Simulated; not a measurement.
# From PBE to G0W0: YAs (honeycomb monolayer), part 2 of 2

How far does one-shot GW move the PBE gap of YAs (honeycomb monolayer)?

PBE, then G0W0 on it, plane waves, PAW. Known limits of the many-body steps: finite bands, screening cutoff and k mesh; no spin-orbit coupling in G0W0; screening cutoff under 40 eV in some runs.

So far. Step 2 (The PBE band structure): Over mesh and path the gap is 1.668 eV, from k = (0.500, 0.000, 0.000) to k = Γ. The least direct gap found is 1.905 eV, at k = Γ. The program's warnings for this run: xc potential rough in thin density. Step 3 (G0W0 on the 6×6×1 mesh): Over all 7 irreducible mesh points the G0W0 gap is 3.045 eV, from k = (0.000, -0.500, 0.000) to k = Γ. The PBE gap of this run on the mesh is 1.668 eV.

In doubt: masses and optical values from hybrid runs of this build are listed as unsure (in some of the runs), which bears on the screening that GW takes from such a start.

**4. Spin-orbit coupling**

This run has two-component orbitals with spin-orbit coupling.

This step: DFT, PBE with spin-orbit coupling, plane waves, PAW.

input.yaml reads:

```yaml
crystal:
  lattice:
    - [4.6985374882, 0.0, 0.0]
    - [-2.3492687441, 4.0690528254, 0.0]
    - [0.0, 0.0, 23.2]
  atoms:
    - { symbol: "Y", position: [0.3333333333, 0.6666666667, 0.4999703186] }
    - { symbol: As, position: [0.6666666667, 0.3333333333, 0.5000296814] }
  periodic: [true, true, false]
kpoints:
  mp_grid: { grid: [6, 6, 1] }
  band_path:
    path:
      - [0, 0, 0]
      - [0.5, 0, 0]
      - [0.3333333333333, 0.3333333333333, 0]
      - [0, 0, 0]
    npoints: 10
hamiltonian:
  xc: pbe
scf:
  occupations: { method: fixed }
  n_extra_bands: 8
magnetization:
  noncollinear: true
  spin_orbit: true
output:
  eigenvalues: true
  write_density: true
  write_potential: true
  elf: true
  volumetric_format: npy
```

Started as:

```
$ dft run input.yaml --threads 8 --pin off --max-ram 13824MiB --backend cpu --events-out ev --progress --plain --runs-dir out
```

Numbers of over 12 decimals in the logs are rounded to 6 here.

Output:

```text
[...]
non-collinear run that drives no moment, with spin-orbit: no starting moment large enough to seed its density (crystal.atoms[].spin), no starting occupations that ask for one, no magnetisation constraint and no magnetic field, so the semilocal B_xc is pinned to zero
Crystal: 2 atoms, lattice volume = 443.551 Å³
Basis set: ecut = 420 eV, 8675 PW (Γ)
Bands: 34, of which v1, the nominal top of the filled ones, is band 26 counted from 1 (25 counted from 0)
Symmetry: 6 space group operations + 6 with time reversal
[...]
k-points: 7 of 36 (time reversal used)
Projection manifold: j_resolved (fully-relativistic pseudo-atomic orbitals)
[...]
SCF iter   1: F=—  HF=-8707.854266 eV  |F-HF|=—  |Δ(HF+E_count)|=         —  Δρ=1.88e-2  dr2=4.60e0  dr2_m=0.00e0 (ungated)  ethr=3.10e-3  |M|=0.00e0 ∫|m|=0.00e0 μB  |m|>n=0.0e0 m-floor=0.0e0 τ_xc=0.0e0  β_m=0.30  ⟨swp⟩=6.4  Hψ=1106  notcnv=0  defer=22
[...]
spin=Noncollinear: Resta preconditioning applied to the charge; magnetization (m_x, m_y, m_z) channels mix plain (no charge-response kernel on spin).
SCF iter   2: F=—  HF=-8706.684966 eV  |F-HF|=—  |Δ(HF+E_count)|=    1.17e0  Δρ=9.55e-3  dr2=1.02e0  dr2_m=0.00e0 (ungated)  ethr=3.10e-3  |M|=0.00e0 ∫|m|=0.00e0 μB  |m|>n=0.0e0 m-floor=0.0e0 τ_xc=0.0e0  β_m=0.41  ⟨swp⟩=4.6  Hψ=527  notcnv=0  defer=26
[...]
SCF iter   9: F=-8706.421791 eV  HF=-8706.421791 eV  |F-HF|=2.24e-8  |Δ(HF+E_count)|=   9.13e-7  Δρ=2.23e-6  dr2=5.01e-8  dr2_m=0.00e0 (ungated)  ethr=3.85e-10  |M|=0.00e0 ∫|m|=0.00e0 μB  |m|>n=0.0e0 m-floor=0.0e0 τ_xc=0.0e0  ⟨swp⟩=21.3  Hψ=2014  notcnv=0
SCF 1 converged in 9 iterations: F = -8706.421791 eV  dr2 = 5.01e-8
[...]
SCF converged after 9 iterations
Magnetization: |M| = 0.0000 μB,  M = (+0.0000, +0.0000, +0.0000) μB
Absolute magnetization: 0.0000 μB (∫|m|)
  site 0: m = (+0.0000, +0.0000, +0.0000) μB, |m| = 0.0000 μB  (R = 1.12 Å)
  site 1: m = (+0.0000, +0.0000, +0.0000) μB, |m| = 0.0000 μB  (R = 1.12 Å)
Free energy (F): -8706.421791 eV
[...]
Internal energy: -8706.421791 eV  (E = F + TS)
E sigma→0 (E₀):  -8706.421791 eV
Fermi energy:    -4.492361 eV
[...]
--- Band table (eV; the first three rows and the last of 7) ---
  k-point 0: bands = [... 22 lower, -5.4713, -5.4713, -4.7308, -4.7308, -2.8296, -2.8296, -1.5311 (-1.5310°), -1.5311 (-1.5310°), ... 4 higher]
  k-point 1: bands = [... 22 lower, -5.3209, -5.3209, -4.7718, -4.7718, -2.6279, -2.6278, -1.5917 (-1.5917°), -1.5917 (-1.5916°), ... 4 higher]
  k-point 2: bands = [... 22 lower, -4.8855, -4.8854, -4.7846, -4.7846, -2.2546, -2.2546, -1.7378, -1.7378, ... 4 higher]
  k-point 6: bands = [... 22 lower, -4.9444, -4.8533, -4.8366, -4.7751, -2.5070, -2.4331, -2.4228, -2.3951, ... 4 higher]
  ° read free of the cell's end (the report's vacuum.weakly_bound_levels)
```

Elapsed: 14 s, on 8 threads of Arm Neoverse V1, shared host; peak memory 1.9 GiB.

This step gave:

- filled bands: 26
- gap: 1.663 eV
- valence top at: M
- conduction bottom at: Γ
- least direct gap: 1.901 eV
- cell height: 23.2 Å
- thickness between outer atoms: 0.001377 Å
- ionisation potential (top face): 4.495 eV
- electron affinity (top face): 2.832 eV

Over mesh and path the gap is 1.663 eV, from k = (0.500, 0.000, 0.000) to k = Γ. The least direct gap found is 1.901 eV, at k = Γ. PBE+SOC against PBE: 1.663 − 1.668 = −0.005 eV, with the same mesh, set of files (read in its fully relativistic form for the spin-orbit run) and cutoff, and both edges at the same k points. The program's warnings for this run: xc potential rough in thin density.

**5. The runs together**

Each gap is the least one over the points named; times are wall times on shared hosts, not benchmarks. A G0W0 time includes the run's own self-consistent start. Rows marked * are further runs, not shown as steps, whose inputs differ from the G0W0 step on the same start in the columns given; solver thresholds can differ too. Symmetry makes (0.500, 0.000, 0.000) and (0.000, -0.500, 0.000) one point.

```csv
level,mesh,"files, cutoff","bands summed, screening",points,gap (eV),valence top,conduction bottom,least direct gap (eV),time
PBE,6×6×1,"soft_2 PAW, 420 eV",-,mesh and path,1.668,"(0.500, 0.000, 0.000)",Γ,1.905,2.3 s
PBE+SOC,6×6×1,"soft_2 PAW, 420 eV",-,mesh and path,1.663,"(0.500, 0.000, 0.000)",Γ,1.901,14 s
G0W0@PBE*,6×6×1,"soft_2 PAW, 420 eV","109, 21 eV",all 7 irreducible mesh points,2.658,"(0.000, -0.500, 0.000)",Γ,3.371,14 s
G0W0@PBE*,6×6×1,"soft_2 PAW, 420 eV","287, 42 eV",all 7 irreducible mesh points,2.866,"(0.000, -0.500, 0.000)",Γ,3.450,60 s
G0W0@PBE,6×6×1,"soft_2 PAW, 420 eV","602, 70 eV",all 7 irreducible mesh points,3.045,"(0.000, -0.500, 0.000)",Γ,3.531,4.4 min
G0W0@PBE*,6×6×1,"soft_2 PAW, 420 eV","1096, 105 eV",all 7 irreducible mesh points,3.159,"(0.000, -0.500, 0.000)",Γ,3.578,22 min
G0W0@PBE*,3×3×1,"soft_2 PAW, 420 eV","287, 42 eV",all 3 irreducible mesh points,3.237,"(0.000, 0.333, 0.000)",Γ,3.466,21 s
```

**6. Results**

| Quantity | Value |
| --- | --- |
| PBE gap over mesh and path | 1.668 eV, from k = (0.500, 0.000, 0.000) to k = Γ |
| G0W0@PBE gap over all 7 irreducible mesh points | 3.045 eV, from k = (0.000, -0.500, 0.000) to k = Γ |
| PBE+SOC gap over mesh and path | 1.663 eV |
| GW settings | 6×6×1 mesh, 589 empty bands, screening to 70 eV |
| known limits | finite bands, screening cutoff and k mesh; no spin-orbit coupling in G0W0; screening cutoff under 40 eV in some runs |

In words: Over all 7 irreducible mesh points the G0W0 gap is 3.045 eV, from k = (0.000, -0.500, 0.000) to k = Γ. The PBE gap of this run on the mesh is 1.668 eV. The two states that bound the G0W0 gap lie that far apart at the start, so the correction of the gap is 3.045 − 1.668 = +1.377 eV. The valence state moves by −5.288 − (−4.497) = −0.791 eV and the conduction state by −2.243 − (−2.829) = +0.586 eV, on the run's own scale; with 109 bands the edge states move by −0.238 and +0.752 eV, so the split between the edges depends on the bands and cutoff. Both edges that PBE shows over mesh and path lie at k points where levels were corrected. Levels at other points were not corrected, so a lower G0W0 gap elsewhere in the zone is not ruled out. From 109 bands and 21 eV to 1096 bands and 105 eV the gap moves by 3.159 − 2.658 = +0.501 eV (rung by rung 2.658, 2.866, 3.045, 3.159 eV); bands and screening cutoff rise together, so their parts are not told apart. A line in one over the bands through the two highest rungs gives 3.159 + (3.159 − 3.045) × 602 / (1096 − 602) = 3.298 eV, and through the pair below 3.045 + (3.045 − 2.866) × 287 / (602 − 287) = 3.208 eV. The two differ by 0.090 eV, not under the 0.030 eV asked, so the law does not hold well over these rungs and the limit is not known. With the 3×3×1 mesh in place of the 6×6×1 mesh and all else as in the G0W0@PBE row with 287 bands, the gap differs by 3.237 − 2.866 = +0.371 eV, and that of the start by 1.913 − 1.668 = +0.245 eV; an edge lies at another k point, so this need not be the shift of one pair of states. G0W0 on other starts in this series, not shown as steps and not all at these settings: 3.334 eV on HSE06 (6×6×1, soft_2 PAW, 287 bands, 42 eV). PBE+SOC against PBE: 1.663 − 1.668 = −0.005 eV, with the same mesh, set of files (read in its fully relativistic form for the spin-orbit run) and cutoff, and both edges at the same k points. What spin-orbit coupling does to the G0W0 levels was not computed, so no sum with the G0W0 gap is formed. The G0W0 runs are scalar-relativistic. G0W0 is shown with one set of atomic data (soft_2 PAW), so the error from the files is not known here. A screening cutoff under 40 eV is crude: G0W0@PBE with 109 bands at 21 eV.

[Paths, hosts, dates, memory and timing lines, banners, echoed tables and standing remarks are left out of the program output.]

[Logs are printed without paths, hosts, clocks, repeated set-up lines and the standing remarks that a program may print on its own settings, such as how far it seeks lower states.]

[Runs of the session that timed out or met a known fault of the program may be left out.]

[Cells called generated may have been cut or substituted from an entry of the Crystallography Open Database or the Materials Project.]

[Hosts, paths, dates, database ids (printed as entryN), source tags and the programs' standing remarks are cut or masked in the printed files.]
